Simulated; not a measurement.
# La on Pb(111): change of the work function, part 2 of 5

How does La on the bridge site change the work function of Pb(111) as the layer fills?

Plane-wave DFT, PBE, built-in PAW (the session's first sound run).

So far, work function, upper face (eV): step 2 (the clean slab) 3.75.

## (3) The covered slab, k-mesh 4×4×1, coverage 0.111 ML

System of this step: La/Pb(111). The cell holds 37 atoms: 36 Pb and 1 La. Cell: a = 10.501 Å, b = 10.501 Å, c = 29.949 Å, α = 90.0°, β = 90.0°, γ = 60.0°. Vacuum lies along c.

The clean slab as it ended is repeated in the plane and the adsorbate is set on one face; the cell's size fixes the coverage, and the k-mesh shrinks with it to keep the sampling density about even. Adsorbate and upper layers relax, since the dipole depends on the height.

Input file input.yaml:

```yaml
crystal:
  lattice:
    - [10.5005357007, 1.0e-10, 0.0]
    - [5.2502678503, 9.0937306702, 0.0]
    - [0.0, 0.0, 29.949468674]
  atoms:
    - { symbol: Pb, position: [0.0, 0.0, 0.3005061658] }
    - { symbol: Pb, position: [0.1111111111, 0.1111111111, 0.3959296895] }
    - { symbol: Pb, position: [0.2222222222, 0.2222222222, 0.4964134609] }
    - { symbol: Pb, position: [0.0, 0.0, 0.590399668] }
    - { symbol: Pb, position: [0.0, 0.3333333333, 0.3005061658] }
    - { symbol: Pb, position: [0.1111111111, 0.4444444444, 0.3959296895] }
    - { symbol: Pb, position: [0.2222222222, 0.5555555556, 0.4964134609] }
    - { symbol: Pb, position: [0.0, 0.3333333333, 0.590399668] }
    - { symbol: Pb, position: [0.0, 0.6666666667, 0.3005061658] }
    - { symbol: Pb, position: [0.1111111111, 0.7777777778, 0.3959296895] }
    - { symbol: Pb, position: [0.2222222222, 0.8888888889, 0.4964134609] }
    - { symbol: Pb, position: [0.0, 0.6666666667, 0.590399668] }
    - { symbol: Pb, position: [0.3333333333, 0.0, 0.3005061658] }
    - { symbol: Pb, position: [0.4444444444, 0.1111111111, 0.3959296895] }
    - { symbol: Pb, position: [0.5555555556, 0.2222222222, 0.4964134609] }
    - { symbol: Pb, position: [0.3333333333, 0.0, 0.590399668] }
    - { symbol: Pb, position: [0.3333333333, 0.3333333333, 0.3005061658] }
    - { symbol: Pb, position: [0.4444444444, 0.4444444444, 0.3959296895] }
    - { symbol: Pb, position: [0.5555555556, 0.5555555556, 0.4964134609] }
    - { symbol: Pb, position: [0.3333333333, 0.3333333333, 0.590399668] }
    - { symbol: Pb, position: [0.3333333333, 0.6666666667, 0.3005061658] }
    - { symbol: Pb, position: [0.4444444444, 0.7777777778, 0.3959296895] }
    - { symbol: Pb, position: [0.5555555556, 0.8888888889, 0.4964134609] }
    - { symbol: Pb, position: [0.3333333333, 0.6666666667, 0.590399668] }
    - { symbol: Pb, position: [0.6666666667, 0.0, 0.3005061658] }
    - { symbol: Pb, position: [0.7777777778, 0.1111111111, 0.3959296895] }
    - { symbol: Pb, position: [0.8888888889, 0.2222222222, 0.4964134609] }
    - { symbol: Pb, position: [0.6666666667, 0.0, 0.590399668] }
    - { symbol: Pb, position: [0.6666666667, 0.3333333333, 0.3005061658] }
    - { symbol: Pb, position: [0.7777777778, 0.4444444444, 0.3959296895] }
    - { symbol: Pb, position: [0.8888888889, 0.5555555556, 0.4964134609] }
    - { symbol: Pb, position: [0.6666666667, 0.3333333333, 0.590399668] }
    - { symbol: Pb, position: [0.6666666667, 0.6666666667, 0.3005061658] }
    - { symbol: Pb, position: [0.7777777778, 0.7777777778, 0.3959296895] }
    - { symbol: Pb, position: [0.8888888889, 0.8888888889, 0.4964134609] }
    - { symbol: Pb, position: [0.6666666667, 0.6666666667, 0.590399668] }
    - { symbol: La, position: [0.1666666667, 0.0, 0.6994938342] }
kpoints:
  mp_grid: { grid: [4, 4, 1] }
hamiltonian:
  xc: pbe
scf:
  occupations: { method: fermi_dirac, width: 0.1 }
  convergence: { dr2_threshold: 1.0e-08 }
efield:
  axis: 3
  dipole_correction: true
  ramp_position: 0.97
  ramp_width: 0.06
relax:
  f_tol: 0.02
  max_steps: 60
  constraints:
    - { sites: [0, 1, 4, 5, 8, 9, 12, 13, 16, 17, 20, 21, 24, 25, 28, 29, 32, 33] }
output:
  bader: true
  write_potential: true
  write_density: true
  volumetric_format: npy
```

Launch:

```
dft run input.yaml --threads 4 --pin off --max-ram 12288MiB --backend cpu --events-out ev --progress --plain --runs-dir out
```

Numbers of over 12 decimals in the logs are rounded to 6 here.

The log of the run:

```text
[...]
Crystal: 37 atoms, lattice volume = 2859.846 Å³
Basis set: ecut = 420 eV, 56015 PW (Γ), exchange–correlation on 144×144×432 points (8 copies of the dense FFT grid, shifted against one another)
Bands: 309, of which v1, the nominal top of the filled ones, is band 258 counted from 1 (257 counted from 0)
Symmetry: 2 space group operations
[...]
k-points: 7 of 16 (time reversal used)
[...]
SCF iter   1: F=—  HF=-434876.143029 eV  |F-HF|=—  |Δ(HF+E_count)|=         —  Δρ=1.42e-2  dr2=2.72e1  ethr=1.77e-3  p=0.676 e·Å  D=4.28e-2 V/Å  ΔV_dip=-1.28 eV  dr2_dipole=9.45e0  V_vac-E_F(+/−)=2.52/3.80 eV  ⟨swp⟩=7.0  Hψ=8412  notcnv=0
[...]
SCF iter  14: F=-434875.891954 eV  HF=-434875.891954 eV  |F-HF|=3.09e-9  |Δ(HF+E_count)|=   2.97e-9  Δρ=2.05e-7  dr2=5.83e-9  ethr=1.94e-12  p=0.488 e·Å  D=3.09e-2 V/Å  ΔV_dip=-0.92 eV  dr2_dipole=9.76e-10  V_vac-E_F(+/−)=2.81/3.73 eV  ⟨swp⟩=9.0  Hψ=16228  notcnv=0
SCF 1 converged in 14 iterations: F = -434875.891954 eV  dr2 = 5.83e-9
[...]
relax step   1: F+E_penalty+E_count = -434875.89195405 eV  Δ(F+E_penalty+E_count) = +0.000e0 eV  max|allowed force component| = 1.499e0 eV/Å  Δτ_max = 0.0000 Å  (14 SCF iters, accepted)
[...]
SCF iter  13: F=-434876.242126 eV  HF=-434876.242126 eV  |F-HF|=1.05e-9  |Δ(HF+E_count)|=   5.82e-9  Δρ=1.57e-7  dr2=2.14e-9  ethr=1.94e-12  p=0.545 e·Å  D=3.45e-2 V/Å  ΔV_dip=-1.03 eV  dr2_dipole=1.25e-11  V_vac-E_F(+/−)=2.68/3.72 eV  ⟨swp⟩=8.7  Hψ=14592  notcnv=0
SCF 2 converged in 13 iterations: F = -434876.242126 eV  dr2 = 2.14e-9
[...]
relax step   2: F+E_penalty+E_count = -434876.24212570 eV  Δ(F+E_penalty+E_count) = -3.502e-1 eV  max|allowed force component| = 1.513e0 eV/Å  Δτ_max = 0.1986 Å  (13 SCF iters, accepted)
SCF iter   1: F=—  HF=-434876.587847 eV  |F-HF|=—  |Δ(HF+E_count)|=         —  Δρ=1.33e-3  dr2=1.93e-1  ethr=2.62e-4  p=0.545 e·Å  D=3.45e-2 V/Å  ΔV_dip=-1.03 eV  dr2_dipole=2.62e-3  V_vac-E_F(+/−)=2.69/3.72 eV  ⟨swp⟩=12.1  Hψ=8727  notcnv=0
[...]
SCF iter  12: F=-434876.564563 eV  HF=-434876.564563 eV  |F-HF|=1.75e-9  |Δ(HF+E_count)|=   1.34e-9  Δρ=2.34e-7  dr2=4.19e-9  ethr=1.94e-12  p=0.599 e·Å  D=3.79e-2 V/Å  ΔV_dip=-1.14 eV  dr2_dipole=1.78e-10  V_vac-E_F(+/−)=2.57/3.70 eV  ⟨swp⟩=9.7  Hψ=14144  notcnv=0
SCF 3 converged in 12 iterations: F = -434876.564563 eV  dr2 = 4.19e-9
relax step   3: F+E_penalty+E_count = -434876.56456277 eV  Δ(F+E_penalty+E_count) = -3.224e-1 eV  max|allowed force component| = 1.248e0 eV/Å  Δτ_max = 0.1957 Å  (12 SCF iters, accepted)
[...]
relax step   4: F+E_penalty+E_count = -434876.78194162 eV  Δ(F+E_penalty+E_count) = -2.174e-1 eV  max|allowed force component| = 6.368e-1 eV/Å  Δτ_max = 0.1948 Å  (12 SCF iters, accepted)
[...]
relax step   5: F+E_penalty+E_count = -434876.97996207 eV  Δ(F+E_penalty+E_count) = -1.980e-1 eV  max|allowed force component| = 4.047e-1 eV/Å  Δτ_max = 0.2000 Å  (11 SCF iters, accepted)
[...]
relax step   6: F+E_penalty+E_count = -434877.10868532 eV  Δ(F+E_penalty+E_count) = -1.287e-1 eV  max|allowed force component| = 1.395e-1 eV/Å  Δτ_max = 0.1947 Å  (10 SCF iters, accepted)
[...]
relax step   7: F+E_penalty+E_count = -434877.14988217 eV  Δ(F+E_penalty+E_count) = -4.120e-2 eV  max|allowed force component| = 8.740e-2 eV/Å  Δτ_max = 0.2000 Å  (10 SCF iters, accepted)
[...]
relax step   8: F+E_penalty+E_count = -434877.16244026 eV  Δ(F+E_penalty+E_count) = -1.256e-2 eV  max|allowed force component| = 4.445e-2 eV/Å  Δτ_max = 0.1236 Å  (10 SCF iters, accepted)
[...]
relax step   9: F+E_penalty+E_count = -434877.16450221 eV  Δ(F+E_penalty+E_count) = -2.062e-3 eV  max|allowed force component| = 2.293e-2 eV/Å  Δτ_max = 0.0893 Å  (9 SCF iters, accepted)
SCF iter   1: F=—  HF=-434877.164389 eV  |F-HF|=—  |Δ(HF+E_count)|=         —  Δρ=1.81e-4  dr2=1.61e-3  ethr=7.28e-6  p=0.590 e·Å  D=3.73e-2 V/Å  ΔV_dip=-1.12 eV  dr2_dipole=1.63e-5  V_vac-E_F(+/−)=2.56/3.68 eV  ⟨swp⟩=11.9  Hψ=8297  notcnv=0
[...]
SCF iter   8: F=-434877.165429 eV  HF=-434877.165429 eV  |F-HF|=4.54e-9  |Δ(HF+E_count)|=   7.33e-9  Δρ=1.52e-7  dr2=1.21e-9  ethr=1.94e-12  p=0.588 e·Å  D=3.72e-2 V/Å  ΔV_dip=-1.11 eV  dr2_dipole=1.23e-10  V_vac-E_F(+/−)=2.56/3.68 eV  ⟨swp⟩=9.1  Hψ=15314  notcnv=0
SCF 10 converged in 8 iterations: F = -434877.165429 eV  dr2 = 1.21e-9
relax step  10: F+E_penalty+E_count = -434877.16542950 eV  Δ(F+E_penalty+E_count) = -9.273e-4 eV  max|allowed force component| = 5.748e-3 eV/Å  Δτ_max = 0.0210 Å  (8 SCF iters, accepted)
NSCF: frozen V_eff on 7 k-points
[...]
SCF converged after 8 iterations
Free energy (F): -434877.165429 eV
[...]
Internal energy: -434876.516756 eV  (E = F + TS)
E sigma→0 (E₀):  -434876.841093 eV
Entropy (-TS):   -0.648673 eV (-17.532 meV/atom)
Fermi energy:    2.478132 eV
Dipole field:    D = 0.037177 V/Å  (p = 0.587560 e·Å, saw-weighted, corrected)
Work function:   Φ+ = 2.5635 eV   Φ− = 3.6769 eV
[...]
--- Forces (eV/Å), atoms counted from 1 ---
  atom   1  Pb    -0.02160090    -0.01142612     0.11672095
  atom   2  Pb    -0.00000000     0.02601775    -0.06579587
  atom   3  Pb     0.00063089     0.00030752    -0.00223777
  atom   4  Pb     0.00164344    -0.00018281     0.00106951
  atom   5  Pb    -0.00000000     0.00233780     0.07627080
  atom   6  Pb     0.00052215     0.02130587    -0.04617144
  atom   7  Pb     0.00177009     0.00038842    -0.00564741
  atom   8  Pb     0.00000000    -0.00098390     0.00288943
  atom   9  Pb    -0.01956034    -0.00813061     0.06852318
  atom  10  Pb     0.02653646     0.00440733    -0.09704272
  atom  11  Pb    -0.00000000     0.00028785    -0.00232481
  atom  12  Pb     0.00270148    -0.00500090    -0.00039640
  atom  13  Pb     0.02160090    -0.01142612     0.11672095
  atom  14  Pb    -0.00405614     0.01426745    -0.06186499
  atom  15  Pb     0.00000000    -0.00082077    -0.00299498
  atom  16  Pb    -0.00164344    -0.00018281     0.00106951
  atom  17  Pb     0.02651977     0.02289632     0.06569594
  atom  18  Pb     0.00000000    -0.01743460    -0.02795273
  atom  19  Pb    -0.00177009     0.00038842    -0.00564741
  atom  20  Pb     0.00127812    -0.00090632     0.00219130
  atom  21  Pb     0.00000000    -0.00085783     0.07826401
  atom  22  Pb    -0.02653646     0.00440733    -0.09704272
  atom  23  Pb    -0.00109515    -0.00104614    -0.00022533
  atom  24  Pb     0.00000000    -0.00048441     0.00202494
  atom  25  Pb    -0.00000000     0.00370888     0.03654241
  atom  26  Pb     0.00405614     0.01426745    -0.06186499
  atom  27  Pb    -0.00063089     0.00030752    -0.00223777
  atom  28  Pb    -0.00000000     0.00574782     0.00143987
  atom  29  Pb    -0.02651977     0.02289632     0.06569594
  atom  30  Pb    -0.00052215     0.02130587    -0.04617144
  atom  31  Pb    -0.00000000     0.00145072    -0.00181560
  atom  32  Pb    -0.00127812    -0.00090632     0.00219130
  atom  33  Pb     0.01956034    -0.00813061     0.06852318
  atom  34  Pb     0.00000000    -0.09335547    -0.17537730
  atom  35  Pb     0.00109515    -0.00104614    -0.00022533
  atom  36  Pb    -0.00270148    -0.00500090    -0.00039640
  atom  37  La    -0.00000000     0.00061099    -0.00238404
  max |Σ_I F_I| component: 1.58e-5 eV/Å
--- Band table (eV; the first three rows and the last of 7) ---
  k-point 0: bands = [... 254 lower, 1.8271, 1.8401, 1.8678, 1.8822, 1.9940, 2.0251, 2.0784, 2.1190, ... 47 higher]
  k-point 1: bands = [... 254 lower, 1.9689, 2.0047, 2.0650, 2.2092, 2.2655, 2.4041, 2.4142, 2.4434, ... 47 higher]
  k-point 2: bands = [... 254 lower, 2.4260, 2.6319, 2.7826, 2.8704, 2.9341, 2.9459, 2.9628, 3.0062, ... 47 higher]
  k-point 6: bands = [... 254 lower, 2.4963, 2.6034, 2.7338, 2.7943, 2.8487, 2.8748, 2.9860, 3.0313, ... 47 higher]
--- Relaxed structure (10 steps of the walk, 10 accepted, 0 SCFs on fresh bases) ---
  F+E_penalty+E_count = -434877.16542950 eV   max|allowed force component| = 5.748e-3 eV/Å
  atoms:
    - { symbol: Pb, position: [1.6666657356025484e-11, 0.0, 0.3005061658] }
    - { symbol: Pb, position: [0.111111, 0.111111, 0.3959296895] }
    - { symbol: Pb, position: [0.216757, 0.231350, 0.497094] }
    - { symbol: Pb, position: [-0.023013, -0.00499325, 0.583444] }
    - { symbol: Pb, position: [1.666661253452162e-11, 0.333333, 0.3005061658] }
    - { symbol: Pb, position: [0.111111, 0.444444, 0.3959296895] }
    - { symbol: Pb, position: [0.219339, 0.561361, 0.500662] }
    - { symbol: Pb, position: [0.012852, 0.307630, 0.598396] }
    - { symbol: Pb, position: [-3.333344711364816e-11, 0.666667, 0.3005061658] }
    - { symbol: Pb, position: [0.111111, 0.7777777778, 0.3959296895] }
    - { symbol: Pb, position: [0.220606, 0.892122, 0.494611] }
    - { symbol: Pb, position: [0.00202829, 0.651845, 0.593586] }
    - { symbol: Pb, position: [0.333333, 0, 0.3005061658] }
    - { symbol: Pb, position: [0.444444, 0.111111, 0.3959296895] }
    - { symbol: Pb, position: [0.552442, 0.228449, 0.497884] }
    - { symbol: Pb, position: [0.361339, -0.00499325, 0.583444] }
    - { symbol: Pb, position: [0.333333, 0.333333, 0.3005061658] }
    - { symbol: Pb, position: [0.444444, 0.444444, 0.3959296895] }
    - { symbol: Pb, position: [0.552633, 0.561361, 0.500662] }
    - { symbol: Pb, position: [0.334619, 0.334475, 0.593847] }
    - { symbol: Pb, position: [0.333333, 0.666667, 0.3005061658] }
    - { symbol: Pb, position: [0.444444, 0.7777777778, 0.3959296895] }
    - { symbol: Pb, position: [0.556941, 0.890780, 0.493833] }
    - { symbol: Pb, position: [0.333348, 0.666637, 0.596301] }
    - { symbol: Pb, position: [0.666667, 0, 0.3005061658] }
    - { symbol: Pb, position: [0.777778, 0.111111, 0.3959296895] }
    - { symbol: Pb, position: [0.885227, 0.231350, 0.497094] }
    - { symbol: Pb, position: [0.668967, -0.00460085, 0.590459] }
    - { symbol: Pb, position: [0.666667, 0.333333, 0.3005061658] }
    - { symbol: Pb, position: [0.777778, 0.444444, 0.3959296895] }
    - { symbol: Pb, position: [0.886488, 0.560358, 0.497297] }
    - { symbol: Pb, position: [0.664240, 0.334475, 0.593847] }
    - { symbol: Pb, position: [0.666667, 0.666667, 0.3005061658] }
    - { symbol: Pb, position: [0.777778, 0.7777777778, 0.3959296895] }
    - { symbol: Pb, position: [0.885612, 0.890780, 0.493833] }
    - { symbol: Pb, position: [0.679460, 0.651845, 0.593586] }
    - { symbol: La, position: [0.182006, -0.030679, 0.660888] }
--- Bader charges: 37 sites ---
  site symbol  charge [e]  shift [e]
     0     Pb      0.0008     0.0000
     1     Pb     -0.0088     0.0000
     2     Pb      0.0289     0.0000
     3     Pb     -0.3328     0.0000
     4     Pb      0.0002     0.0000
     5     Pb     -0.0034     0.0000
     6     Pb      0.0123     0.0000
     7     Pb     -0.1948     0.0000
     8     Pb      0.0069     0.0000
     9     Pb     -0.0119     0.0000
    10     Pb      0.0678     0.0000
    11     Pb     -0.0170     0.0000
    12     Pb      0.0008     0.0000
    13     Pb      0.0011     0.0000
    14     Pb     -0.0010     0.0000
    15     Pb     -0.3328     0.0000
    16     Pb     -0.0017     0.0000
    17     Pb      0.0043     0.0000
    18     Pb      0.0123     0.0000
    19     Pb     -0.0171     0.0000
    20     Pb      0.0012     0.0000
    21     Pb     -0.0119     0.0000
    22     Pb      0.0357     0.0000
    23     Pb     -0.2603     0.0000
    24     Pb     -0.0018     0.0000
    25     Pb      0.0010     0.0000
    26     Pb      0.0290     0.0000
    27     Pb      0.0019     0.0000
    28     Pb     -0.0016     0.0000
    29     Pb     -0.0034     0.0000
    30     Pb      0.0009     0.0000
    31     Pb     -0.0171     0.0000
    32     Pb      0.0069     0.0000
    33     Pb     -0.0149     0.0000
    34     Pb      0.0357     0.0000
    35     Pb     -0.0170     0.0000
    36     La      1.0012     0.0000
  estimated error of the sums over rays = 3.7e-4 e
```

Elapsed: 53 min, on 4 threads of Arm Neoverse V2, shared host; peak memory 9.4 GiB; 3.5 h of CPU time.

Relaxation path:

| step | energy less that of the first step (eV) | largest force component (eV/Å) |
| --- | --- | --- |
| 1 | 0.0000 | 1.4985 |
| 2 | -0.3502 | 1.5126 |
| 3 | -0.6726 | 1.2482 |
| 4 | -0.8900 | 0.6368 |
| 5 | -1.0880 | 0.4047 |
| 6 | -1.2167 | 0.1395 |
| 7 | -1.2579 | 0.0874 |
| 8 | -1.2705 | 0.0444 |
| 9 | -1.2725 | 0.0229 |
| 10 | -1.2735 | 0.0057 |

The run keeps the 2 symmetry operations that it works with, so distortions that break them were not tested.

The atoms that moved most (Å):

| atom | dx | dy | dz | length |
| --- | --- | --- | --- | --- |
| La37 | 0.000 | -0.279 | -1.156 | 1.189 |
| Pb4 | -0.268 | -0.045 | -0.208 | 0.342 |
| Pb16 | 0.268 | -0.045 | -0.208 | 0.342 |
| Pb8 | 0.000 | -0.234 | 0.239 | 0.335 |
| Pb24 | 0.000 | 0.000 | 0.177 | 0.177 |
| Pb36 | 0.057 | -0.135 | 0.095 | 0.175 |
| Pb12 | -0.057 | -0.135 | 0.095 | 0.175 |
| Pb7 | 0.000 | 0.053 | 0.127 | 0.138 |

The relaxed structure:

```xyz
37
Lattice="10.5005 0.0000 0.0000 5.2503 9.0937 0.0000 0.0000 0.0000 29.9495" Properties=species:S:1:pos:R:3
Pb    0.0000    0.0000    9.0000
Pb    1.7501    1.0104   11.8579
Pb    3.4907    2.1038   14.8877
Pb   -0.2679   -0.0454   17.4738
Pb    1.7501    3.0312    9.0000
Pb    3.5002    4.0417   11.8579
Pb    5.2505    5.1049   14.9946
Pb    1.7501    2.7975   17.9217
Pb    3.5002    6.0625    9.0000
Pb    5.2503    7.0729   11.8579
Pb    7.0004    8.1127   14.8133
Pb    3.4437    5.9277   17.7776
Pb    3.5002    0.0000    9.0000
Pb    5.2503    1.0104   11.8579
Pb    7.0004    2.0775   14.9114
Pb    3.7680   -0.0454   17.4738
Pb    5.2503    3.0312    9.0000
Pb    7.0004    4.0417   11.8579
Pb    8.7502    5.1049   14.9946
Pb    5.2698    3.0416   17.7854
Pb    7.0004    6.0625    9.0000
Pb    8.7504    7.0729   11.8579
Pb   10.5250    8.1005   14.7900
Pb    7.0004    6.0622   17.8589
Pb    7.0004    0.0000    9.0000
Pb    8.7504    1.0104   11.8579
Pb   10.5100    2.1038   14.8877
Pb    7.0004   -0.0418   17.6839
Pb    8.7504    3.0312    9.0000
Pb   10.5005    4.0417   11.8579
Pb   12.2506    5.0957   14.8938
Pb    8.7310    3.0416   17.7854
Pb   10.5005    6.0625    9.0000
Pb   12.2506    7.0729   11.8579
Pb   13.9762    8.1005   14.7900
Pb   10.5571    5.9277   17.7776
La    1.7501   -0.2790   19.7932
```

Numbers from this step:

```
energy at zero smearing        : -434876.8411 eV
work function, upper face      : 2.564 eV
work function, lower face      : 3.677 eV
dipole along the normal        : 0.5876 e·Å
step between the vacuum levels : -1.113 eV
```

Running mean over 2.858 Å of the planar mean; the ramp of the sawtooth is left out. Table of electron's electrostatic potential energy less the Fermi level by z:

| z (Å) | electron's electrostatic potential energy less the Fermi level (eV) |
| --- | --- |
| 4 | 3.68 |
| 5 | 3.66 |
| 6 | 3.53 |
| 7 | 1.87 |
| 8 | -3.22 |
| 9 | -5.38 |
| 10 | -5.49 |
| 11 | -5.52 |
| 12 | -5.46 |
| 13 | -4.74 |
| 14 | -4.91 |
| 15 | -5.53 |
| 16 | -5.60 |
| 17 | -5.47 |
| 18 | -5.52 |
| 19 | -3.01 |
| 20 | 0.987 |
| 21 | 1.90 |
| 22 | 2.41 |
| 23 | 2.54 |
| 24 | 2.56 |
| 25 | 2.56 |
| 26 | 2.56 |

The relaxation took 10 steps and lowered the energy by 1.3 eV; the largest force on the free atoms ends at 0.0057 eV/Å.

The covered face has 2.56 eV, -1.18 eV against the clean one; the bare back face has moved by -0.07 eV, a measure of how thin the slab is.

(Continued in part 3 of 5.)

[Logs are printed without paths, hosts, clocks, repeated set-up lines and the standing remarks that a program may print on its own settings, such as how far it seeks lower states.]

[Hosts, paths, dates, database ids (printed as entryN), source tags and the programs' standing remarks are cut or masked in the printed files.]

[Maps of the electrostatic potential energy from the program leave out the sawtooth potential of an applied field or a dipole correction, so their vacuum need not be flat; planar profiles and work functions include it.]
